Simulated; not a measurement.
## Phonons of Ir-Pd stack of (111) layers

The plan: relax Ir-Pd stack of (111) layers, check its phonons, and, if the lattice is stable, compute its Eliashberg function and ρ(T).

Method: DFT PBEsol, scalar-relativistic, plane waves, PAW; PAW set soft_1.

### 1. The structure

The cell holds 2 atoms: 1 Ir and 1 Pd. Cell: a = 2.751 Å, b = 2.751 Å, c = 13.246 Å, α = 90.0°, β = 90.0°, γ = 120.0°. Vacuum lies along c.

### 2. Relaxing cell and atoms

Lattice constant and positions set the bands and the force constants, so the cell is relaxed first.

input.yaml

```yaml
crystal:
  lattice:
    - [2.75065, 0.0, 0.0]
    - [-1.37532, 2.38213, 0.0]
    - [0.0, 0.0, 13.24589]
  atoms:
    - { symbol: Ir, position: [0.0, 0.0, 0.41522306] }
    - { symbol: Pd, position: [0.33333333, 0.66666667, 0.58477694] }
  periodic: [true, true, false]
kpoints:
  mp_grid: { grid: [12, 12, 1] }
hamiltonian:
  xc: pbesol
  pseudopotentials: { kind: paw, paw: { folder: soft_1 }, xc_functional: pbe }
scf:
  occupations: { method: gaussian, width: 0.1 }
output:
  forces: true
  stress: true
  eigenvalues: true
  write_density: true
  write_potential: true
  elf: true
  volumetric_format: npy
relax:
  adjacent_minimum: "off"
  f_tol: 0.005
  max_steps: 80
  cell: { stress_2d_tol: 0.02 }
```

Launch:

```console
$ dft run input.yaml --threads 4 --pin off --max-ram 20480MiB --backend cpu --events-out ev --progress --plain --runs-dir out
```

Numbers of over 12 decimals in the logs are rounded to 6 here.

Log:

```text
Warning: crystal.periodic: the lattice vector that does not repeat stood 0.000° off the slab's normal, 13.246 Å along it as the deck builds it. The run solves the slab on a vector along the normal, 28.292 Å long, with every atom where it was (on the deck's vector they left 11.00 Å outside them, and the widest stretch free of ions among them is 2.25 Å). A fractional position that the run reports is one of the run's ce [...]
crystal.periodic: the lattice vector that does not repeat stood 0.000° off the slab's normal, 13.246 Å along it as the deck builds it. The run solves the slab on a vector along the normal, 28.292 Å long, with every atom where it was (on the deck's vector they left 11.00 Å outside them, and the widest stretch free of ions among them is 2.25 Å). A fractional position that the run reports is one of the run's cell, which [...]
Engine: dft, aarch64-unknown-linux-gnu
Pseudopotentials: kind: paw
Pseudopotential: Ir, paw, valence charge 17, recommended cutoff 420 eV (normal), soft_1/Ir.paw
Pseudopotential: Pd, paw, valence charge 18, recommended cutoff 420 eV (normal), soft_1/Pd.paw
Functional definition: PBEsol
  exchange = pbesol_x
  correlation = pbesol_c
Crystal: 2 atoms, lattice volume = 185.379 Å³
Basis set: ecut = 420 eV, 3641 PW (Γ), exchange–correlation on 40×40×384 points (8 copies of the dense FFT grid, shifted against one another)
Bands: 22, of which v1, the nominal top of the filled ones, is band 18 counted from 1 (17 counted from 0)
Symmetry: 6 space group operations
Space group: P3m1 (ITA 156), of the structure as read, at distance tolerance 5.7e-5 Å
k-points: 19 of 144 (time reversal used)
Non-local potential: Ir, projectors of the file, l = 0: 3, l = 1: 2, l = 2: 2, l = 3: 1
Non-local potential: Pd, projectors of the file, l = 0: 2, l = 1: 2, l = 2: 2, l = 3: 1
PAW form: soft (Blöchl's): semilocal exchange-correlation on the pseudo side does not see the compensation charge
PAW frozen core: Ir, regenerated for the run's functional, and the local potential with it (the file was generated under x = pbe(κ = 0.804, μ = 0.219515), c = pbe(β = 0.066725))
PAW frozen core: Pd, regenerated for the run's functional, and the local potential with it (the file was generated under x = pbe(κ = 0.804, μ = 0.219515), c = pbe(β = 0.066725))
PAW one-centre angular grid: Ir, 590 points (default); XC on 64 Gauss nodes
PAW one-centre angular grid: Pd, 590 points (default); XC on 64 Gauss nodes
Initial density: superposition of atomic densities (neutral atoms: chi_scale 0, normalization atom)
Initial wavefunctions: pseudopotential atomic-orbital guess
Functional: x = pbesol(κ = 0.804, μ = 0.123457), c = pbesol(β = 0.046)
SCF iter   1: F=—  HF=-18711.524968 eV  |F-HF|=—  |Δ(HF+E_count)|=         —  Δρ=1.34e-1  dr2=1.57e2  ethr=3.10e-3  ⟨swp⟩=14.1  Hψ=3524  notcnv=0
preconditioner: auto → LDOS  [metal: Δε(μ)=0.018 eV  Ē_g=6.915 eV  σ=0.100 eV  W_gap=0.10  n_scr=18 (ndim 8)  ℏωp=11.9 eV  f_vac=0.774  D(μ)=5.19/eV (n_scr^D=20)  β→1.0]
SCF iter   2: F=—  HF=-18706.272675 eV  |F-HF|=—  |Δ(HF+E_count)|=    5.25e0  Δρ=4.98e-2  dr2=1.61e1  ethr=3.10e-3  ⟨swp⟩=5.0  Hψ=1429  notcnv=0  defer=3
SCF iter   3: F=—  HF=-18705.578624 eV  |F-HF|=—  |Δ(HF+E_count)|=   6.94e-1  Δρ=3.67e-2  dr2=4.75e0  ethr=3.10e-3  ⟨swp⟩=4.5  Hψ=1477  notcnv=0  defer=2
SCF iter   4: F=—  HF=-18705.079742 eV  |F-HF|=—  |Δ(HF+E_count)|=   4.99e-1  Δρ=1.11e-2  dr2=4.94e-1  ethr=3.10e-3  ⟨swp⟩=4.0  Hψ=1178  notcnv=0  defer=1
SCF iter   5: F=—  HF=-18705.058937 eV  |F-HF|=—  |Δ(HF+E_count)|=   2.08e-2  Δρ=2.95e-3  dr2=1.67e-2  ethr=1.41e-3  ⟨swp⟩=2.6  Hψ=672  notcnv=0  defer=2
SCF iter   6: F=—  HF=-18705.063870 eV  |F-HF|=—  |Δ(HF+E_count)|=   4.93e-3  Δρ=1.25e-3  dr2=6.28e-3  ethr=4.76e-5  ⟨swp⟩=4.0  Hψ=1082  notcnv=0  defer=2
SCF iter   7: F=—  HF=-18705.063661 eV  |F-HF|=—  |Δ(HF+E_count)|=   2.09e-4  Δρ=3.60e-4  dr2=3.96e-4  ethr=1.79e-5  ⟨swp⟩=2.8  Hψ=721  notcnv=0  defer=2
SCF iter   8: F=—  HF=-18705.063709 eV  |F-HF|=—  |Δ(HF+E_count)|=   4.74e-5  Δρ=2.49e-4  dr2=2.70e-4  ethr=1.13e-6  ⟨swp⟩=3.2  Hψ=872  notcnv=0  defer=2
SCF iter   9: F=—  HF=-18705.063708 eV  |F-HF|=—  |Δ(HF+E_count)|=   3.39e-7  Δρ=1.17e-4  dr2=8.31e-5  ethr=7.72e-7  ⟨swp⟩=1.9  Hψ=545  notcnv=0  defer=2
SCF iter  10: F=—  HF=-18705.063811 eV  |F-HF|=—  |Δ(HF+E_count)|=   1.03e-4  Δρ=2.36e-5  dr2=1.37e-6  ethr=2.37e-7  ⟨swp⟩=2.9  Hψ=723  notcnv=0  defer=2
SCF iter  11: F=—  HF=-18705.063811 eV  |F-HF|=—  |Δ(HF+E_count)|=   1.43e-7  Δρ=2.19e-5  dr2=2.40e-6  ethr=3.91e-9  ⟨swp⟩=4.2  Hψ=1106  notcnv=0  defer=2
SCF iter  12: F=—  HF=-18705.063811 eV  |F-HF|=—  |Δ(HF+E_count)|=   2.69e-7  Δρ=5.93e-6  dr2=1.09e-7  ethr=3.91e-9  ⟨swp⟩=2.8  Hψ=712  notcnv=0  defer=2
SCF iter  13: F=-18705.063811 eV  HF=-18705.063811 eV  |F-HF|=1.75e-10  |Δ(HF+E_count)|=   1.31e-8  Δρ=1.40e-6  dr2=6.86e-9  ethr=2.86e-10  ⟨swp⟩=23.6  Hψ=4943  notcnv=0
SCF 1 converged in 13 iterations: F = -18705.063811 eV  dr2 = 6.86e-9
  greatest PAW one-centre occupation: 1.000 electrons in one spin orbital (limit 2), on the Ir atom at site 0 (counted from 0), in its partial waves of l = 0
relax step   1: F+E_penalty+E_count = -18705.06381119 eV  Δ(F+E_penalty+E_count) = +0.000e0 eV  max|allowed force component| = 5.736e-1 eV/Å  Δτ_max = 0.0000 Å  P = -12.706 N/m  Ω = 185.379 Å³  fix = [c, alpha, beta]  reactions: c -0.000 N/m  (13 SCF iters, dr2 threshold 1.00e-7 eV, accepted)
Crystal: 2 atoms, lattice volume = 167.734 Å³
Basis set: ecut = 420 eV, 3365 PW (Γ), exchange–correlation on 40×40×384 points (8 copies of the dense FFT grid, shifted against one another)
Initial density: handed on by an earlier stage of this run
Initial wavefunctions: those handed on with the density
SCF iter   1: F=—  HF=-18705.314657 eV  |F-HF|=—  |Δ(HF+E_count)|=         —  Δρ=1.71e-2  dr2=1.94e0  ethr=3.10e-3  ⟨swp⟩=12.8  Hψ=3179  notcnv=0
preconditioner: auto → LDOS  [metal: Δε(μ)=0.049 eV  Ē_g=7.568 eV  σ=0.100 eV  W_gap=0.27  n_scr=18 (ndim 8)  ℏωp=12.5 eV  f_vac=0.780  D(μ)=5.14/eV (n_scr^D=20)  β→1.0]
SCF iter   2: F=—  HF=-18705.253049 eV  |F-HF|=—  |Δ(HF+E_count)|=   6.16e-2  Δρ=6.91e-3  dr2=4.28e-1  ethr=3.10e-3  ⟨swp⟩=2.8  Hψ=676  notcnv=0  defer=3
SCF iter   3: F=—  HF=-18705.247930 eV  |F-HF|=—  |Δ(HF+E_count)|=   5.12e-3  Δρ=6.18e-3  dr2=1.53e-1  ethr=1.22e-3  ⟨swp⟩=3.4  Hψ=752  notcnv=0  defer=3
SCF iter   4: F=—  HF=-18705.241096 eV  |F-HF|=—  |Δ(HF+E_count)|=   6.83e-3  Δρ=1.08e-3  dr2=5.15e-3  ethr=4.38e-4  ⟨swp⟩=2.5  Hψ=596  notcnv=0  defer=3
[...]
SCF iter   3: F=—  HF=-18705.307548 eV  |F-HF|=—  |Δ(HF+E_count)|=   3.42e-3  Δρ=1.40e-3  dr2=1.22e-2  ethr=1.17e-4  ⟨swp⟩=3.4  Hψ=825  notcnv=0
SCF iter   4: F=—  HF=-18705.307376 eV  |F-HF|=—  |Δ(HF+E_count)|=   1.72e-4  Δρ=7.41e-4  dr2=3.16e-3  ethr=3.47e-5  ⟨swp⟩=1.9  Hψ=562  notcnv=0
SCF iter   5: F=—  HF=-18705.307348 eV  |F-HF|=—  |Δ(HF+E_count)|=   2.79e-5  Δρ=1.27e-4  dr2=1.78e-4  ethr=9.03e-6  ⟨swp⟩=2.3  Hψ=628  notcnv=0
SCF iter   6: F=—  HF=-18705.307481 eV  |F-HF|=—  |Δ(HF+E_count)|=   1.33e-4  Δρ=6.86e-5  dr2=1.42e-5  ethr=5.09e-7  ⟨swp⟩=2.9  Hψ=794  notcnv=0
SCF iter   7: F=—  HF=-18705.307481 eV  |F-HF|=—  |Δ(HF+E_count)|=   4.68e-8  Δρ=2.10e-5  dr2=8.81e-7  ethr=4.06e-8  ⟨swp⟩=3.2  Hψ=896  notcnv=0
SCF iter   8: F=—  HF=-18705.307482 eV  |F-HF|=—  |Δ(HF+E_count)|=   1.09e-7  Δρ=6.07e-6  dr2=2.42e-7  ethr=5.71e-10  ⟨swp⟩=24.1  Hψ=5434  notcnv=0
SCF iter   9: F=-18705.307482 eV  HF=-18705.307482 eV  |F-HF|=1.62e-8  |Δ(HF+E_count)|=   2.92e-8  Δρ=2.63e-6  dr2=2.15e-8  ethr=5.71e-10  ⟨swp⟩=17.8  Hψ=4286  notcnv=0
SCF 3 converged in 9 iterations: F = -18705.307482 eV  dr2 = 2.15e-8
relax step   3: F+E_penalty+E_count = -18705.30748159 eV  Δ(F+E_penalty+E_count) = -6.549e-2 eV  max|allowed force component| = 9.606e-2 eV/Å  Δτ_max = 0.0456 Å  P = -1.692 N/m  Ω = 171.416 Å³  energy of the carried Pulay correction = +7.341e-4 eV  fix = [c, alpha, beta]  reactions: c -0.000 N/m  (9 SCF iters, dr2 threshold 2.00e-7 eV, accepted)
[...]
relax step   4: F+E_penalty+E_count = -18705.31251455 eV  Δ(F+E_penalty+E_count) = -5.033e-3 eV  max|allowed force component| = 3.811e-2 eV/Å  Δτ_max = 0.0095 Å  P = -0.232 N/m  Ω = 169.707 Å³  energy of the carried Pulay correction = +8.279e-4 eV  fix = [c, alpha, beta]  reactions: c -0.000 N/m  (8 SCF iters, dr2 threshold 2.00e-7 eV, accepted)
[...]
relax step   5: F+E_penalty+E_count = -18705.31276440 eV  Δ(F+E_penalty+E_count) = -2.499e-4 eV  max|allowed force component| = 1.991e-3 eV/Å  Δτ_max = 0.0036 Å  P = -0.018 N/m  Ω = 169.386 Å³  energy of the carried Pulay correction = +8.456e-4 eV  fix = [c, alpha, beta]  reactions: c -0.000 N/m  (6 SCF iters, dr2 threshold 9.08e-8 eV, accepted)
Basis set: ecut = 420 eV, 3401 PW (Γ), exchange–correlation on 36×36×384 points (8 copies of the dense FFT grid, shifted against one another)
Initial wavefunctions: pseudopotential atomic-orbital guess (no wavefunctions were taken with the density)
iter 1 solved again at ethr=7.68e-7 eV; its pass at ethr=3.10e-3 eV (dr2=2.69e-4 eV) is discarded
SCF iter   1: F=—  HF=-18705.311518 eV  |F-HF|=—  |Δ(HF+E_count)|=         —  Δρ=1.01e-4  dr2=3.08e-6  ethr=7.68e-7  ⟨swp⟩=6.2  Hψ=5698  notcnv=0
preconditioner: auto → LDOS  [metal: Δε(μ)=0.042 eV  Ē_g=7.436 eV  σ=0.100 eV  W_gap=0.23  n_scr=18 (ndim 8)  ℏωp=12.4 eV  f_vac=0.773  D(μ)=6.05/eV (n_scr^D=22)  β→1.0]
SCF iter   2: F=—  HF=-18705.311514 eV  |F-HF|=—  |Δ(HF+E_count)|=   4.63e-6  Δρ=3.48e-5  dr2=1.93e-6  ethr=8.79e-9  ⟨swp⟩=4.3  Hψ=1171  notcnv=0
SCF iter   3: F=—  HF=-18705.311513 eV  |F-HF|=—  |Δ(HF+E_count)|=   3.37e-7  Δρ=9.61e-6  dr2=5.63e-7  ethr=5.51e-9  ⟨swp⟩=3.2  Hψ=911  notcnv=0
SCF iter   4: F=—  HF=-18705.311513 eV  |F-HF|=—  |Δ(HF+E_count)|=   6.93e-8  Δρ=4.29e-6  dr2=1.13e-7  ethr=1.61e-9  ⟨swp⟩=3.5  Hψ=879  notcnv=0
SCF iter   5: F=—  HF=-18705.311513 eV  |F-HF|=—  |Δ(HF+E_count)|=   2.31e-8  Δρ=2.31e-6  dr2=5.98e-8  ethr=3.24e-10  ⟨swp⟩=3.4  Hψ=794  notcnv=0
SCF iter   6: F=—  HF=-18705.311514 eV  |F-HF|=—  |Δ(HF+E_count)|=   1.23e-8  Δρ=8.78e-7  dr2=6.56e-9  ethr=1.71e-10  ⟨swp⟩=2.8  Hψ=707  notcnv=0
SCF iter   7: F=—  HF=-18705.311514 eV  |F-HF|=—  |Δ(HF+E_count)|=   7.71e-9  Δρ=3.44e-7  dr2=3.41e-10  ethr=1.87e-11  ⟨swp⟩=2.4  Hψ=656  notcnv=0
SCF iter   8: F=—  HF=-18705.311514 eV  |F-HF|=—  |Δ(HF+E_count)|=   1.91e-9  Δρ=9.69e-8  dr2=3.10e-11  ethr=1.00e-12  ⟨swp⟩=3.2  Hψ=859  notcnv=0
SCF iter   9: F=—  HF=-18705.311514 eV  |F-HF|=—  |Δ(HF+E_count)|=  7.64e-11  Δρ=3.02e-8  dr2=2.87e-12  ethr=1.00e-12  ⟨swp⟩=1.5  Hψ=451  notcnv=0
SCF iter  10: F=—  HF=-18705.311514 eV  |F-HF|=—  |Δ(HF+E_count)|=  4.37e-11  Δρ=3.36e-8  dr2=4.13e-12  ethr=1.00e-12  ⟨swp⟩=14.4  Hψ=3253  notcnv=0
SCF iter  11: F=-18705.311514 eV  HF=-18705.311514 eV  |F-HF|=8.00e-11  |Δ(HF+E_count)|=  5.09e-11  Δρ=1.44e-8  dr2=3.86e-13  ethr=1.00e-12  ⟨swp⟩=7.6  Hψ=2503  notcnv=0
SCF 6 converged in 11 iterations: F = -18705.311514 eV  dr2 = 3.86e-13
relax step   6: F+E_penalty+E_count = -18705.31151351 eV  Δ(F+E_penalty+E_count) = +1.251e-3 eV  max|allowed force component| = 2.220e-3 eV/Å  Δτ_max = 0.0000 Å  P = +0.003 N/m  Ω = 169.386 Å³  fix = [c, alpha, beta]  reactions: c +0.000 N/m  stress off target by 3.29e-3 N/m on what of the cell is left free  SCF on the basis re-selected at this cell (its energy is not comparable with the rows above)  (11 SCF iters)
basis re-selected at this cell: Δ(F+E_penalty+E_count) = +1.251e-3 eV, ΔP = +0.021 N/m vs the last step (what re-selecting the basis moved, of the pressure what is left beyond the Pulay correction that the steps carried, after the strain that the cell walked since its last selection, with what the two solves' SCF thresholds leave and, on support functions, any second-order correction that the steps lacked; it is no measure of the basis error at this ecutwfc). The dense FFT grid was sized anew with the basis: this SCF ran on 18×18×192 points, the steps before it on 20×20×192, so part of this shift can come from that change (see relax.cell in the input reference). [rest of the remark cut]
SCF converged after 11 iterations
Free energy (F): -18705.311514 eV
Harris-Foulkes:  -18705.311514 eV  (|F-HF|=8.00e-11)
Internal energy: -18705.281260 eV  (E = F + TS)
E sigma→0 (E₀):  -18705.296387 eV
Entropy (-TS):   -0.030253 eV (-15.127 meV/atom)
Fermi energy:    -5.379215 eV
--- Per-component energies (eV) ---
  E_band       = -1196.837173
  E_kinetic    = 987.912856
  E_local      = -108283.962476  (includes V_loc(G=0)·N_el)
  E_nonlocal   = 566.717468
  E_hartree    = 53335.791384
  E_xc         = -365.132057
  E_vxc        = -428.971763  (∫ρ·V_xc dr)
  E_paw        = -12875.524593  (= ΣΔE_a)
  E_vpaw       = -710.116560  (= ΣTr[D̂ρ^β])
  E_aug_tail   = 0.000568  (compensation charges beyond the density's cutoff)
  E_ewald      = 47928.347717
  E_core_change = 0.567873  (= ΣΔE_core)
  E_smearing   = -0.030253  (= −TS)
  E_closure    = 0.000000  (closes the sum)
  Σ components = -18705.311514   (vs F -18705.311514, Δ=0.00e0)
--- Forces (eV/Å), atoms counted from 1 ---
  atom   1  Ir     0.00000000    -0.00000000    -0.00221985
  atom   2  Pd     0.00000000     0.00000000     0.00221995
  max |Σ_I F_I| component: 9.20e-8 eV/Å
--- 2D stress c σ (N/m, compression-positive) ---
        0.003295       0.000000      -0.000000
        0.000000       0.003295       0.000000
       -0.000000       0.000000       0.000000
  P = ½ c Tr σ = 0.0033 N/m
--- Band table (eV; the first three rows and the last of 19) ---
  k-point 0: bands = [... 14 lower, -8.3874, -6.9382, -6.4518, -6.4518, -4.8903, -4.8903, -4.7883, -0.3396]
  k-point 1: bands = [... 14 lower, -8.1743, -7.2665, -6.5076, -6.4841, -5.5844, -4.9236, -3.5698, -0.1399]
  k-point 2: bands = [... 14 lower, -7.8241, -7.5689, -7.0147, -6.5911, -5.2317, -5.0148, -2.2073, 0.4500]
  k-point 18: bands = [... 14 lower, -8.3569, -6.8418, -6.0519, -5.4193, 1.1975, 2.5527, 2.8327, 3.4120]
--- Relaxed structure (5 steps of the walk, 5 accepted, 1 SCFs on fresh bases) ---
  F+E_penalty+E_count = -18705.31151351 eV   max|allowed force component| = 2.220e-3 eV/Å   (the final SCF, on the basis selected at the relaxed cell)
  cell:  # Å, volume = 169.3858 Å³
    - [2.629318, -2.75941724870502e-6, 0]
    - [-1.314656, 2.277057, 0]
    - [0, 0, 28.291784]
  atoms:
    - { symbol: Ir, position: [-1.8606735183175904e-17, -3.090547747473434e-19, 0.194132] }
    - { symbol: Pd, position: [0.333333, 0.666667, 0.274057] }
```

The job ended after 15 s (4 threads of Arm Neoverse V2, shared host; peak memory 0.49 GiB; 55 s of CPU time).

The steps of the relaxation:

```
step  energy less that of the first step (eV)  largest force component (eV/Å)  volume (Å³)
   1                                   0.0000                          0.5736       185.38
   2                                  -0.1782                          1.1434       167.73
   3                                  -0.2437                          0.0961       171.42
   4                                  -0.2487                          0.0381       169.71
   5                                  -0.2490                          0.0020       169.39
  6*                                  -0.2477                          0.0022       169.39
```

Relaxation steps marked * repeat the geometry before them on a plane-wave basis chosen anew for their cell, so energy and pressure can jump there.

Forces are held to the 6 operations that the run works with; a distortion that breaks them can't arise in this run.

```
cell as run  before  after  change
      a (Å)   2.751  2.629  -4.4 %
      b (Å)   2.751  2.629  -4.4 %
```

Final coordinates:

```
Ir Pd
1.0
     2.62932    0.00000    0.00000
    -1.31466    2.27706    0.00000
     0.00000    0.00000   28.29178
Ir Pd
1 1
Cartesian
  0.0000 0.0000 5.4923
  0.0000 1.5180 7.7535
```

This step gave:

| Item | Value |
| --- | --- |
| metallic on mesh | yes |
| gap on the k-mesh | 0 eV |

Electrostatic potential energy in the ca plane at fractional y = 0.667, with atoms of Pd within 0.2 Å of it. With pseudopotentials it is smooth inside the atoms' cores, unlike the true potential.

Values in eV, 5 rows by 16 columns, each cell a mean:
```
  0   0   0   0  -6 -37 -12  -7  -5  -1   0   0   0   0   0   0
  0   0   0   0  -5 -25 -10 -19 -14  -1   0   0   0   0   0   0
  0   0   0   0  -2  -8  -7 -42 -33  -2   0   0   0   0   0   0
  0   0   0   0  -2  -7  -7 -44 -36  -2   0   0   0   0   0   0
  0   0   0   0  -4 -19  -9 -28 -21  -2   0   0   0   0   0   0
```
Columns run along c (16.0 Å, from fractional 0.00 to 0.57 of the cell; values clipped at the 3rd and 97th percentile), rows up along a (2.6 Å). Atoms in or near the plane, at fractional coordinates: Pd at (0.27, 0.33).

Valence density in the ca plane at fractional y = 0.667, with atoms of Pd within 0.2 Å of it. It is the smooth field of the valence electrons, not physical close to the nuclei.

Values in units of 1e0 e/Å³, 5 rows by 16 columns, each cell a mean:
```
0.0 0.0 0.0 0.0 0.3 1.9 0.6 0.4 0.3 0.0 0.0 0.0 0.0 0.0 0.0 0.0
0.0 0.0 0.0 0.0 0.2 1.2 0.5 1.2 0.8 0.0 0.0 0.0 0.0 0.0 0.0 0.0
0.0 0.0 0.0 0.0 0.1 0.5 0.4 6.8 4.2 0.1 0.0 0.0 0.0 0.0 0.0 0.0
0.0 0.0 0.0 0.0 0.1 0.4 0.4 8.6 5.4 0.1 0.0 0.0 0.0 0.0 0.0 0.0
0.0 0.0 0.0 0.0 0.2 0.9 0.4 2.4 1.5 0.0 0.0 0.0 0.0 0.0 0.0 0.0
```
Columns run along c (16.0 Å, from fractional 0.00 to 0.57 of the cell), rows up along a (2.6 Å). Atoms in or near the plane, at fractional coordinates: Pd at (0.27, 0.33).

ELF in the ca plane at fractional y = 0.667, with atoms of Pd within 0.2 Å of it. It is the smooth field of the valence electrons, not physical close to the nuclei.

Ten even steps from '0' (0.00) to '9' (0.45), each cell a mean:
```
00000000013457999654455543210000000000000000
00000000013457998654455543210000000000000000
00000000012466787555688643210000000000000000
00000000012466666557989852110000000000000000
00000000012467776558856962110000000000000000
00000000012467776558756962110000000000000000
00000000012467766557988952110000000000000000
00000000012466787555788643210000000000000000
```
Columns run along c (16.0 Å, from fractional 0.00 to 0.57 of the cell), rows up along a (2.6 Å). Atoms in or near the plane, at fractional coordinates: Pd at (0.27, 0.33).

The relaxation ends with a largest force component of 0.0022 eV/Å.

(Continued in part 2 of 3.)

[Logs are printed without paths, hosts, clocks, repeated set-up lines and the standing remarks that a program may print on its own settings, such as how far it seeks lower states.]

[Hosts, paths, dates, database ids (printed as entryN), source tags and the programs' standing remarks are cut or masked in the printed files.]
